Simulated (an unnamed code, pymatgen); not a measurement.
# Powder indexing, worked

A single-phase powder gives the lines below with Cu Kα (mean) X-rays, λ = 1.54184 Å. It contains Ba, Cr and S.

Simulated with pymatgen: kinematic powder X-ray diffraction, neutral independent atoms without anomalous dispersion, Lorentz-polarisation factor of an unpolarised beam without monochromator; no thermal factor. Listed are lines of intensity 0.5 or more between 5° and 140°, the first 20.

```csv
2θ (°),I
18.671,7.8
26.524,100.0
32.636,52.9
37.862,67.1
42.535,5.2
46.825,42.1
54.622,43.3
58.241,3.0
61.724,18.1
65.097,20.5
68.379,14.4
71.589,1.5
74.740,20.5
80.912,6.8
83.954,2.0
86.980,10.4
89.996,9.5
93.013,20.8
96.038,1.7
99.080,5.6
```

Q: What are the crystal system, the lattice parameters and the possible space groups?

Take 1/d² = (2 sin θ/λ)² for each line. The values are whole multiples N of one number, 0.044276 Å⁻², so the metric is cubic with N = h² + k² + l².

```
2θ (°)  1/d² (Å⁻²)   N       hkl  a = d√N (Å)
18.671     0.04428   1       100       4.7525
26.524     0.08855   2       110       4.7525
32.636     0.13283   3       111       4.7524
37.862     0.17710   4       200       4.7525
42.535     0.22138   5       210       4.7525
46.825     0.26566   6       211       4.7524
54.622     0.35421   8       220       4.7524
58.241     0.39848   9  221, 300       4.7524
61.724     0.44276  10       310       4.7524
65.097     0.48704  11       311       4.7524
68.379     0.53131  12       222       4.7524
71.589     0.57559  13       320       4.7524
74.740     0.61987  14       321       4.7524
80.912     0.70842  16       400       4.7524
83.954     0.75269  17  410, 322       4.7524
86.980     0.79698  18  411, 330       4.7524
89.996     0.84124  19       331       4.7524
93.013     0.88552  20       420       4.7524
96.038     0.92980  21       421       4.7524
99.080     0.97407  22       332       4.7524
```

Cell: a = 4.7524 Å; volume 107.3 Å³.

In the true structure no condition holds for general hkl: the lattice is primitive. The space group sets no further condition on zones or rows. Absences alone leave P23, Pm-3, P432, P-43m and Pm-3m; intensities must choose among them.

The lines alone don't give the cell's content. In the model, 1 formula unit of BaCrS3 fills the cell, 21.5 Å³ a site, density 4.42 g/cm³.

The structure behind the pattern is BaCrS3 in Pm-3m (no. 221):

```
site  atom    x    y    z
  1a    Ba    0    0    0
  1b    Cr  1/2  1/2  1/2
  3c     S  1/2  1/2    0
```

A made-up structure: cell and coordinates come from a PBE relaxation of a made-up starting structure.

What the underlying runs cost (BaCrS3), all on 4 threads of Arm Neoverse V1, shared host:

| program | run | level | atoms | k-mesh | cutoff | wall time |
| --- | --- | --- | --- | --- | --- | --- |
| pymatgen | X-ray powder pattern | – | – | – | – | 1.6 s |
| unnamed code | cell relaxation | PBE, spin-polarised | 5 | 6×6×6 | 420 eV | 10 s |

[Logs are printed without paths, hosts, clocks, repeated set-up lines and the standing remarks that a program may print on its own settings, such as how far it seeks lower states.]

[A formula made up here can match a known compound.]
